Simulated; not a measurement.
# OH on Al(100), bridge start, 2x2 cell: photoemission fingerprints, part 4 of 5

Wanted: core-level shifts and unfolded surface bands for OH on Al(100), bridge start, 2x2 cell.

DFT, PBE, plane-wave PAW, default files, scalar-relativistic.

So far, work function, upper face (eV): step 2 (the clean face) 4.27; step 3 (relaxation) 3.01.

### Step 4. Bands by layer (continued)

This run's widths, added to any smearing of the DOS itself: Gaussian 0.6 eV, Lorentzian 0.05 eV plus 0.05 an eV of depth. Intensity against binding energy, zero at the Fermi level; values in % of the maximum within 13 eV:

| binding energy (eV) | 21.2 eV | 40.8 eV | 100 eV | 1486.7 eV | 9251.7 eV |
| --- | --- | --- | --- | --- | --- |
| 0 | 9.98 | 11.5 | 21.3 | 48.7 | 47.0 |
| 2 | 20.5 | 23.0 | 40.3 | 92.5 | 90.4 |
| 4 | 36.5 | 37.2 | 48.6 | 89.0 | 89.5 |
| 6 | 64.7 | 64.9 | 69.4 | 73.8 | 71.9 |
| 8 | 36.9 | 36.0 | 41.1 | 59.8 | 59.9 |
| 10 | 82.8 | 70.9 | 64.7 | 40.0 | 38.3 |
| 12 | - | 4.08 | 4.02 | 3.58 | 3.42 |
| 14 | - | 1.20 | 1.39 | 1.53 | 1.29 |
| 16 | - | 0.771 | 1.15 | 1.54 | 1.13 |
| 18 | - | 0.908 | 1.80 | 2.76 | 1.80 |
| 20 | - | 2.89 | 6.92 | 11.3 | 6.91 |
| 22 | - | 19.6 | 48.8 | 80.3 | 48.8 |

Maxima picked by a test of local sharpness, so broad peaks and shoulders can be missing; peaks within 0.45 eV of a curve's cut are left out. Valence peaks, by row:

| photon energy (eV) | binding energy (eV) | height (% of the maximum within 13 eV) | main shell | its share (%) |
| --- | --- | --- | --- | --- |
| 21.2 | 10.2 | 89.73 | O 2p | 77.81 |
| 21.2 | 7.1 | 90.67 | O 2p | 89.5 |
| 21.2 | 5.3 | 100 | O 2p | 89.99 |
| 21.2 | 1.5 | 20.97 | Al 3s | 48.45 |
| 40.8 | 21.75 | 21.98 | O 2s | 83.39 |
| 40.8 | 10.2 | 76.76 | O 2p | 89.83 |
| 40.8 | 7.1 | 89.91 | O 2p | 89.14 |
| 40.8 | 5.3 | 100 | O 2p | 88.87 |
| 40.8 | 1.5 | 23.73 | Al 3p | 34.96 |
| 100 | 21.75 | 54.8 | O 2s | 95.75 |
| 100 | 10.2 | 69.31 | O 2p | 84.36 |
| 100 | 7.1 | 88.54 | O 2p | 76.75 |
| 100 | 5.3 | 100 | O 2p | 75.36 |
| 100 | 2.7 | 42.92 | Al 3p | 42.55 |
| 100 | 1.45 | 42.69 | Al 3p | 50.59 |
| 1487 | 21.75 | 90.13 | O 2s | 98.21 |
| 1487 | 7.2 | 70.38 | Al 3s | 82.03 |
| 1487 | 4.95 | 79.69 | Al 3s | 80.43 |
| 1487 | 3.7 | 95.14 | Al 3s | 85.14 |
| 1487 | 2.75 | 100 | Al 3s | 84.33 |
| 1487 | 1.4 | 99.8 | Al 3s | 82.08 |
| 9252 | 21.75 | 54.75 | O 2s | 97.52 |
| 9252 | 7.25 | 67.8 | Al 3s | 96.97 |
| 9252 | 4.85 | 77.11 | Al 3s | 96.59 |
| 9252 | 3.7 | 95.97 | Al 3s | 97.18 |
| 9252 | 2.75 | 100 | Al 3s | 96.93 |
| 9252 | 1.4 | 97.48 | Al 3s | 96.39 |

From the Fermi level. The planar mean, electrostatic potential by z:

| z (Å) | planar mean, electrostatic potential (eV) |
| --- | --- |
| 0.0 | 3.65 |
| 0.5 | 3.91 |
| 1.0 | 4.16 |
| 1.5 | 4.31 |
| 2.0 | 4.31 |
| 2.5 | 4.31 |
| 3.0 | 4.31 |
| 3.5 | 4.31 |
| 4.0 | 4.30 |
| 4.5 | 4.28 |
| 5.0 | 4.22 |
| 5.5 | 3.98 |
| 6.0 | 3.16 |
| 6.5 | 0.537 |
| 7.0 | -4.69 |
| 7.5 | -5.89 |
| 8.0 | -5.16 |
| 8.5 | -2.22 |
| 9.0 | -5.15 |
| 9.5 | -6.09 |
| 10.0 | -5.36 |
| 10.5 | -2.20 |
| 11.0 | -4.96 |
| 11.5 | -6.05 |
| 12.0 | -5.38 |
| 12.5 | -2.18 |
| 13.0 | -4.83 |
| 13.5 | -6.11 |
| 14.0 | -5.45 |
| 14.5 | -2.02 |
| 15.0 | -4.16 |
| 15.5 | -6.02 |
| 16.0 | -5.52 |
| 16.5 | -2.17 |
| 17.0 | 0.512 |
| 17.5 | 2.41 |
| 18.0 | 2.40 |
| 18.5 | 2.88 |
| 19.0 | 2.97 |
| 19.5 | 2.99 |
| 20.0 | 3.00 |
| 20.5 | 3.00 |
| 21.0 | 3.00 |
| 21.5 | 3.00 |
| 22.0 | 3.00 |
| 22.5 | 3.00 |
| 23.0 | 3.00 |
| 23.5 | 3.00 |
| 24.0 | 3.00 |
| 24.5 | 3.22 |
| 25.0 | 3.48 |

The intensity has structure finer than the step of the table below, so its rows give means over 1 eV, whole bins alone (the curve runs from -23.7 to 1.43 eV). Peaks (eV: height): O K -10.2: 82.0, -7.1: 93.4, -5.3: 99.7; O K, E along x -7.1: 253; O K, E along y -5.3: 260; O K, E along z -10.2: 241; Al K-beta -0.8: 99.9.

Shapes are the site's partial DOS without matrix elements, which overweights lines from ligand s bands. Table of intensity by emission energy less the core level's binding energy, zero at the Fermi level; means over each step; 7 of 9 lines; values in % of the unpolarised maximum:

| emission energy less the core level's binding energy (eV) | O K | O K, E along x | O K, E along y | O K, E along z | Al K-beta | Al K-beta, E along x | Al K-beta, E along y |
| --- | --- | --- | --- | --- | --- | --- | --- |
| -23 | 0.360 | 0.133 | 0.0981 | 0.849 | 0.575 | 0.889 | 0.268 |
| -22 | 0.896 | 0.152 | 0.110 | 2.42 | 1.25 | 2.13 | 0.370 |
| -21 | 0.654 | 0.174 | 0.125 | 1.66 | 0.965 | 1.57 | 0.370 |
| -20 | 0.362 | 0.202 | 0.142 | 0.741 | 0.541 | 0.735 | 0.361 |
| -19 | 0.342 | 0.237 | 0.163 | 0.625 | 0.474 | 0.564 | 0.403 |
| -18 | 0.386 | 0.282 | 0.190 | 0.687 | 0.502 | 0.560 | 0.469 |
| -17 | 0.471 | 0.342 | 0.224 | 0.846 | 0.576 | 0.621 | 0.561 |
| -16 | 0.605 | 0.423 | 0.268 | 1.13 | 0.693 | 0.736 | 0.689 |
| -15 | 0.825 | 0.537 | 0.326 | 1.61 | 0.871 | 0.918 | 0.874 |
| -14 | 1.22 | 0.704 | 0.406 | 2.55 | 1.15 | 1.21 | 1.16 |
| -13 | 2.06 | 0.967 | 0.519 | 4.69 | 1.65 | 1.75 | 1.66 |
| -12 | 4.62 | 1.42 | 0.691 | 11.7 | 2.79 | 2.99 | 2.78 |
| -11 | 23.6 | 2.32 | 0.972 | 67.6 | 7.22 | 8.03 | 7.00 |
| -10 | 61.7 | 4.62 | 1.50 | 179 | 17.9 | 19.8 | 17.4 |
| -9 | 21.5 | 13.5 | 2.75 | 48.3 | 28.9 | 30.4 | 29.8 |
| -8 | 33.0 | 73.5 | 6.34 | 19.1 | 41.0 | 41.6 | 41.9 |
| -7 | 77.0 | 200 | 19.5 | 11.1 | 49.7 | 50.2 | 52.3 |
| -6 | 62.8 | 66.3 | 115 | 7.51 | 60.5 | 59.7 | 63.7 |
| -5 | 79.9 | 27.8 | 206 | 5.57 | 66.1 | 68.5 | 69.9 |
| -4 | 28.5 | 15.2 | 66.3 | 3.91 | 71.7 | 77.5 | 74.8 |
| -3 | 14.2 | 11.2 | 28.4 | 2.90 | 82.4 | 87.6 | 88.1 |
| -2 | 9.19 | 9.41 | 16.0 | 2.18 | 93.6 | 91.9 | 95.2 |
| -1 | 7.02 | 8.04 | 11.6 | 1.45 | 97.8 | 88.9 | 94.2 |
| 0 | 3.59 | 4.38 | 5.46 | 0.758 | 52.9 | 46.3 | 48.4 |

Window up to 3.2 eV. Shell moments, by row:

| element | shell | occupied states an atom | centre of occupied part (eV) | rms width of occupied part (eV) | centre up to the window's top (eV) | rms width up to the window's top (eV) |
| --- | --- | --- | --- | --- | --- | --- |
| H | 1s | 0.5838 | -14.75 | 6.504 | -7.872 | 9.846 |
| O | 2s | 1.644 | -20.11 | 5.076 | -18.21 | 7.861 |
| O | 2p | 5.088 | -6.91 | 2.55 | -6.593 | 2.999 |
| Al | 3s | 0.9693 | -4.71 | 3.081 | -2.839 | 3.917 |
| Al | 3p | 1.966 | -4.071 | 2.96 | -2.077 | 3.674 |

Shapes are the site's partial DOS without matrix elements, which overweights lines from ligand s bands. Emission peaks, by row:

| line | energy (eV) | height (%) |
| --- | --- | --- |
| O K | -10.2 | 82.33 |
| O K | -7.1 | 93.8 |
| O K | -5.3 | 100 |
| O K, E along x | -7.1 | 254.3 |
| O K, E along y | -5.3 | 260.1 |
| O K, E along z | -10.2 | 241.9 |
| Al K-beta | -4.95 | 67.09 |
| Al K-beta | -3.7 | 76.67 |
| Al K-beta | -1.5 | 98.87 |
| Al K-beta | -0.75 | 100 |
| Al K-beta, E along x | -4.85 | 70.63 |
| Al K-beta, E along x | -3.8 | 82.34 |
| Al K-beta, E along x | -2.4 | 96.98 |
| Al K-beta, E along x | -1.5 | 90.86 |
| Al K-beta, E along x | -0.7 | 91.93 |
| Al K-beta, E along y | -5 | 71.03 |
| Al K-beta, E along y | -3.7 | 80.16 |
| Al K-beta, E along y | -2.35 | 99.25 |
| Al K-beta, E along y | -1.45 | 96.22 |
| Al K-beta, E along y | -0.75 | 96.13 |
| Al K-beta, E along z | -5.6 | 61.63 |
| Al K-beta, E along z | -0.8 | 111.9 |
| Al L2,3 | -6.2 | 69.83 |
| Al L2,3 | -5.7 | 68.72 |
| Al L2,3 | -4.8 | 75.26 |
| Al L2,3 | -3.7 | 98.97 |
| Al L2,3 | -2.8 | 100 |
| Al L2,3 | -1.45 | 99.28 |
| Al L2,3 | -0.65 | 93.6 |
| Al L2,3 | -0.15 | 78.18 |

Recipe: projected DOS times atomic cross section and asymmetry factor (linear light, 0° from the polarisation), occupied states only, Fermi edge at 77 K, a Lorentzian width of 0.05 eV growing by 0.05 eV per eV of binding energy, and a resolution of 0.6 eV. Each atom is damped by exp[−depth/(λ cos θ)], θ = 0° from the normal, λ from the universal curve. Curves are cut 10 eV under the photon energy, above any shell that the free atom's threshold puts out of reach, or at the lower edge of the window: 11.2 eV at 21.2 eV, 23.7 eV at 40.8 eV, 23.7 eV at 100 eV, 23.7 eV at 1486.7 eV and 23.7 eV at 9251.7 eV. Matrix elements of the solid and inelastic losses aren't modelled, nor non-dipole terms, which matter above 3 keV.

How the area divides among the shells (%):

| shell | 21.2 eV | 40.8 eV | 100 eV | 1486.7 eV | 9251.7 eV |
| --- | --- | --- | --- | --- | --- |
| H 1s | 5.5 | 1.9 | 0.4 | 0.0 | 0.0 |
| O 2s | 0.0 | 7.3 | 16.6 | 20.0 | 13.2 |
| O 2p | 75.3 | 70.4 | 47.5 | 2.1 | 0.2 |
| Al 3s | 15.6 | 10.8 | 15.4 | 67.7 | 85.1 |
| Al 3p | 3.6 | 9.6 | 20.0 | 10.1 | 1.5 |

Regions along c: top from 14.7 to 21.9 Å, middle from 10.8 to 14.7 Å, bottom from 3.5 to 10.8 Å.

States with weight above 0.08 nearest the zero at Γ of the zone, within the window kept, -8.0 to 3.5 eV (levels that the program groups as degenerate share a row):

| E (eV) | weight, total | weight, top | weight, middle | weight, bottom |
| --- | --- | --- | --- | --- |
| -3.94 | 0.43 | 0.11 | 0.13 | 0.19 |
| -3.59 | 0.31 | 0.08 | 0.08 | 0.15 |
| -2.12 | 0.82 | 0.22 | 0.22 | 0.39 |
| -1.40 | 0.10 | 0.05 | 0.02 | 0.03 |
| 0.87 | 0.78 | 0.22 | 0.22 | 0.33 |
| 1.08 | 0.21 | 0.11 | 0.04 | 0.06 |
| 1.97 | 0.19 | 0.15 | 0.01 | 0.02 |
| 2.38 | 0.61 | 0.46 | 0.03 | 0.08 |
| 3.14 | 0.33 | 0.05 | 0.06 | 0.19 |
| 3.28 | 0.82 | 0.20 | 0.05 | 0.20 |

States with weight above 0.08 nearest the zero at X of the zone, within the window kept, -8.0 to 3.5 eV (levels that the program groups as degenerate share a row):

| E (eV) | weight, total | weight, top | weight, middle | weight, bottom |
| --- | --- | --- | --- | --- |
| -2.02 | 0.94 | 0.22 | 0.27 | 0.45 |
| -1.82 | 0.34 | 0.07 | 0.11 | 0.16 |
| -1.40 | 0.35 | 0.07 | 0.12 | 0.16 |
| 0.19 | 0.23 | 0.07 | 0.08 | 0.08 |
| 0.29 | 0.91 | 0.20 | 0.25 | 0.46 |
| 0.87 | 0.14 | 0.05 | 0.04 | 0.06 |
| 1.08 | 0.52 | 0.10 | 0.15 | 0.27 |
| 1.41 | 0.13 | 0.04 | 0.03 | 0.06 |
| 1.97 | 0.24 | 0.05 | 0.06 | 0.13 |
| 1.98 | 0.73 | 0.22 | 0.20 | 0.30 |

The largest force component on a free atom is 0.085 eV/Å, so the geometry isn't quite at rest for these settings. At the Fermi level the DOS is 9.15 states/eV a cell, and on the broadened curves Al 3p holds 67 % of the total there.

### Step 5. Core holes

XPS shifts tell sites apart. Each chosen atom gets a core hole in a self-consistent pass of its own.

Input file input.yaml:

```yaml
crystal:
  lattice:
    - [5.713422792, 0.0, 0.0]
    - [0.0, 5.713422792, 0.0]
    - [0.0, 0.0, 25.33]
  atoms:
    - { symbol: H, position: [0.2525720336, 0.0, 0.7048351486] }
    - { symbol: O_h, position: [0.2522039594, 0.0, 0.666505563] }
    - { symbol: Al, position: [-0.0116846681, 0.0, 0.6206176062] }
    - { symbol: Al_h, position: [0.5154542462, 0.0, 0.6205142527] }
    - { symbol: Al_h, position: [-0.0044192508, 0.5, 0.6136618222] }
    - { symbol: Al, position: [0.505300107, 0.5, 0.6135869504] }
    - { symbol: Al, position: [0.2503260597, 0.2432775294, 0.5369163296] }
    - { symbol: Al, position: [0.7503482423, 0.2491695865, 0.5339427292] }
    - { symbol: Al, position: [0.2503260597, 0.7567224706, 0.5369163296] }
    - { symbol: Al, position: [0.7503482423, 0.7508304135, 0.5339427292] }
    - { symbol: Al_h, position: [0.0, 0.0, 0.455586261] }
    - { symbol: Al, position: [0.5, 0.0, 0.455586261] }
    - { symbol: Al, position: [0.0, 0.5, 0.455586261] }
    - { symbol: Al, position: [0.5, 0.5, 0.455586261] }
    - { symbol: Al, position: [0.25, 0.25, 0.375838926] }
    - { symbol: Al, position: [0.75, 0.25, 0.375838926] }
    - { symbol: Al, position: [0.25, 0.75, 0.375838926] }
    - { symbol: Al, position: [0.75, 0.75, 0.375838926] }
    - { symbol: Al, position: [0.0, 0.0, 0.296091591] }
    - { symbol: Al, position: [0.5, 0.0, 0.296091591] }
    - { symbol: Al, position: [0.0, 0.5, 0.296091591] }
    - { symbol: Al, position: [0.5, 0.5, 0.296091591] }
kpoints:
  mp_grid: { grid: [8, 8, 1] }
scf:
  occupations: { method: fermi_dirac, width: 0.05 }
  n_extra_bands: 17
hamiltonian:
  xc: pbe
  pseudopotentials: { kind: paw }
output:
  forces: true
  write_potential: true
  volumetric_format: []
  core_levels:
    shells: { O_h: "1s", Al_h: "2p" }
    counted_from: fermi_level
    add_spin: always
efield:
  axis: 3
  dipole_correction: true
```

Started as:

```
$ dft run input.yaml --threads 4 --pin off --max-ram 12288MiB --backend cpu --events-out ev --progress --plain --runs-dir out
```

Numbers of over 12 decimals in the logs are rounded to 6 here.

Output:

```text
[...]
Crystal: 22 atoms, lattice volume = 826.852 Å³
Basis set: ecut = 420 eV, 16241 PW (Γ), exchange–correlation on 80×80×360 points (8 copies of the dense FFT grid, shifted against one another)
Bands: 51, of which v1, the nominal top of the filled ones, is band 34 counted from 1 (33 counted from 0)
Symmetry: 2 space group operations
[...]
k-points: 25 of 64 (time reversal used)
[...]
SCF iter   1: F=—  HF=-11330.536062 eV  |F-HF|=—  |Δ(HF+E_count)|=         —  Δρ=1.54e-3  dr2=4.30e-1  ethr=1.77e-3  p=0.118 e·Å  D=2.57e-2 V/Å  ΔV_dip=-0.65 eV  dr2_dipole=2.83e-1  V_vac-E_F(+/−)=3.46/4.12 eV  ⟨swp⟩=11.0  Hψ=8155  notcnv=0  defer=26
[...]
SCF iter   7: F=-11330.519891 eV  HF=-11330.519891 eV  |F-HF|=1.28e-8  |Δ(HF+E_count)|=   2.14e-7  Δρ=9.01e-7  dr2=1.95e-8  ethr=1.49e-10  p=0.236 e·Å  D=5.16e-2 V/Å  ΔV_dip=-1.31 eV  dr2_dipole=1.70e-9  V_vac-E_F(+/−)=3.00/4.31 eV  ⟨swp⟩=32.8  Hψ=12974  notcnv=0
SCF 1 converged in 7 iterations: F = -11330.519891 eV  dr2 = 1.95e-8
[...]
── core hole 1/4: 1s of O_h 1 ──
── 1s of O_h 1: 531.497 eV over the cell without the hole, in 15 iterations ──
── core hole 2/4: 2p of Al_h 3 ──
── 2p of Al_h 3: 73.323 eV over the cell without the hole, in 11 iterations ──
── core hole 3/4: 2p of Al_h 4 ──
── 2p of Al_h 4: 72.721 eV over the cell without the hole, in 10 iterations ──
── core hole 4/4: 2p of Al_h 10 ──
── 2p of Al_h 10: 72.899 eV over the cell without the hole, in 10 iterations ──
SCF converged after 7 iterations
Free energy (F): -11330.519891 eV
[...]
Internal energy: -11330.444045 eV  (E = F + TS)
E sigma→0 (E₀):  -11330.481968 eV
Entropy (-TS):   -0.075846 eV (-3.448 meV/atom)
Fermi energy:    1.166508 eV
Dipole field:    D = 0.051607 V/Å  (p = 0.235816 e·Å, saw-weighted, corrected)
Work function:   Φ+ = 3.0006 eV   Φ− = 4.3078 eV
[...]
--- Forces (eV/Å), atoms counted from 1 ---
  atom   1  H       -0.00151851     0.00000000     0.00993535
  atom   2  O_h     -0.00153394     0.00000000    -0.00467805
  atom   3  Al       0.02519321     0.00000000    -0.00517185
  atom   4  Al_h    -0.02766224     0.00000000    -0.00488594
  atom   5  Al_h     0.04083471     0.00000000    -0.00040495
  atom   6  Al      -0.04186615     0.00000000    -0.00052010
  atom   7  Al      -0.00039939     0.06480129     0.07375230
  atom   8  Al       0.00016379    -0.00644348     0.08476455
  atom   9  Al      -0.00039939    -0.06480129     0.07375230
  atom  10  Al       0.00016379     0.00644348     0.08476455
  atom  11  Al_h     0.11204392     0.00000000    -0.04652468
  atom  12  Al      -0.10836829     0.00000000    -0.04392181
  atom  13  Al       0.03774864     0.00000000     0.04636779
  atom  14  Al      -0.03319842     0.00000000     0.04926342
  atom  15  Al      -0.00052043    -0.03545249     0.05624388
  atom  16  Al       0.00035640     0.04219321     0.06979281
  atom  17  Al      -0.00052043     0.03545249     0.05624388
  atom  18  Al       0.00035640    -0.04219321     0.06979281
  atom  19  Al       0.00098467     0.00000000    -0.13960339
  atom  20  Al      -0.00163712     0.00000000    -0.14016610
  atom  21  Al      -0.04472313     0.00000000    -0.14423126
  atom  22  Al       0.04450250     0.00000000    -0.14458638
  max |Σ_I F_I| component: 2.09e-5 eV/Å
--- Band table (eV; the first three rows and the last of 25) ---
  k-point 0: bands = [... 30 lower, -0.1249, -0.0606, 0.6646, 0.7735, 0.8783, 1.0961, 1.3592, 1.4536, ... 13 higher]
  k-point 1: bands = [... 30 lower, 0.3454, 0.4185, 0.5466, 0.6060, 0.8539, 1.3125, 1.5085, 1.6882, ... 13 higher]
  k-point 2: bands = [... 30 lower, -0.1100, 0.1750, 1.2248, 1.2886, 1.7084, 1.7101, 1.7665, 1.7691, ... 13 higher]
  k-point 24: bands = [... 30 lower, 1.3339, 1.4516, 1.4737, 1.5464, 1.5628, 1.9986, 2.0802, 2.0953, ... 13 higher]
--- Core levels from the Fermi level (as output.core_levels.counted_from types it; a hole's nearest image at 5.7 Å) ---
  the holes have spin, as output.core_levels.add_spin types it
  atom         alike  shell      binding/eV   shift/eV difference/eV images/eV   SCF
  O_h 1            1     1s         531.497     +0.000       531.497         –    15
  Al_h 3           1     2p          73.323     +0.000        73.323         –    11
  Al_h 4           1     2p          72.721     -0.602        72.721         –    10
  Al_h 10          1     2p          72.899     -0.424        72.899         –    10
  the dataset of O_h with a 1s hole: scattering error 0.001 eV (0.001 eV in the local channel); free atom: scalar-relativistic, large and small components
  the dataset of Al_h with a 2p hole: scattering error 0.001 eV (0.004 eV in the local channel); free atom: scalar-relativistic, large and small components
  the two lines of Al_h's 2p: 2p1/2 +0.276 eV and 2p3/2 -0.138 eV off its levels, 1 : 2 in strength
```

Run time: 3 min. Hardware: 4 threads of Intel Xeon 6975P-C (Granite Rapids), shared host; peak memory 2.6 GiB.

Levels are total-energy differences with one electron taken from the core. The electron goes to the Fermi level, so the difference is a binding energy from E_F. The hole's nearest image is 5.7 Å away.

| atom | region | shell | level (eV) | shift (eV) | potential at nucleus, shift (V) | j lines (eV) | doubts |
| --- | --- | --- | --- | --- | --- | --- | --- |
| O2 | adsorbate | 1s | 531.50 | - | +0.00 | - | - |
| Al4 | layer 1 | 2p | 73.32 | +0.42 | +0.62 | 73.60 / 73.18 | - |
| Al5 | layer 1 | 2p | 72.72 | -0.18 | -0.11 | 73.00 / 72.58 | - |
| Al11 | layer 3 | 2p | 72.90 | +0.00 | +0.00 | 73.18 / 72.76 | - |

Levels of p, d and f shells are means over their two j lines, weighted by degeneracy; the splitting comes from the atom's own solve. Shifts count from the last listed atom of each element. A higher potential at the nucleus binds core electrons more tightly, so that column is a rough initial-state shift.

The Al 2p lines of the listed atoms alone (other atoms of the cell aren't counted), as Gaussians 0.5 eV wide, no depth weighting. Intensity against Al 2p level; read off at these points:

Al 2p level (eV), intensity (%) and a bar:
```
    71.70          0 
    71.80          0 
    71.90          0 
    72.00          1 
    72.10          4 #
    72.20         10 ###
    72.30         23 #######
    72.40         42 #############
    72.50         65 ###################
    72.60         84 #########################
    72.70         95 #############################
    72.80         99 ##############################
    72.90         99 ##############################
    73.00        100 ##############################
    73.03        100 ##############################
    73.10         99 ##############################
    73.20         91 ###########################
    73.30         76 #######################
    73.40         58 ##################
    73.50         43 #############
    73.60         33 ##########
    73.70         24 #######
    73.80         15 #####
    73.90          8 ###
    74.00          4 #
    74.10          1 
    74.20          0 
    74.30          0 
    74.40          0 
    74.50          0
```

(Part 4 of 5 ends here.)

[Logs are printed without paths, hosts, clocks, repeated set-up lines and the standing remarks that a program may print on its own settings, such as how far it seeks lower states.]

[Hosts, paths, dates, database ids (printed as entryN), source tags and the programs' standing remarks are cut or masked in the printed files.]

[Maps of the electrostatic potential energy from the program leave out the sawtooth potential of an applied field or a dipole correction, so their vacuum need not be flat; work functions include it.]
